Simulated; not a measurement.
Entries from a set of simulations; values are calculated unless marked as measured.

### 4-layer alpha-Ga2Se3 ferroelectric layer (AB) in a perpendicular field

The cell holds 20 atoms: 12 Se and 8 Ga. Cell: a = 3.790 Å, b = 3.790 Å, c = 52.540 Å, α = 90.0°, β = 90.0°, γ = 120.0°. Regions: layer 1: alpha-Ga2Se3 ferroelectric layer, 5 atoms (3 Se and 2 Ga); layer 2: alpha-Ga2Se3 ferroelectric layer, 5 atoms (3 Se and 2 Ga); layer 3: alpha-Ga2Se3 ferroelectric layer, 5 atoms (3 Se and 2 Ga); layer 4: alpha-Ga2Se3 ferroelectric layer, 5 atoms (3 Se and 2 Ga). Vacuum lies along c.

```
method                                     : plane-wave DFT, PBE-D3(BJ), built-in PAW (and 1 further level or step)
program                                    : unnamed code
settings of one run                        : cutoff 420 eV, 12×12×1 k-mesh, Fermi-Dirac occupations, smearing width 0.02585 eV, 4 layers, stack 4-layer alpha-Ga2Se3 ferroelectric layer (AB), PAW set soft 2
cost                                       : 6 runs, 59 min in all on 4 threads of Arm Neoverse V2, shared host (the runs of this entry)
notes                                      : The program’s warnings: xc potential rough in thin density. There is no gap over 0.03 eV, with or without the field. Spin-orbit coupling is left out.
gap without field                          : none
work function, upper face                  : 6.00 eV
step between the vacuum levels             : 2.22 eV
equivalent conductor thickness, atoms held : 36.4 Å
```

The induced dipole equals that of a perfect conductor 36.40 Å thick, while the outer atoms lie 34.54 Å apart. The two faces differ: the vacuum level above lies 2.22 eV higher than the one below.

[Logs are printed without paths, hosts, clocks, repeated set-up lines and the standing remarks that a program may print on its own settings, such as how far it seeks lower states.]

[Hosts, paths, dates, database ids (printed as entryN), source tags and the programs' standing remarks are cut or masked in the printed files.]

[Maps of the electrostatic potential energy from the program leave out the sawtooth potential of an applied field or a dipole correction, so their vacuum need not be flat; planar profiles and work functions include it.]
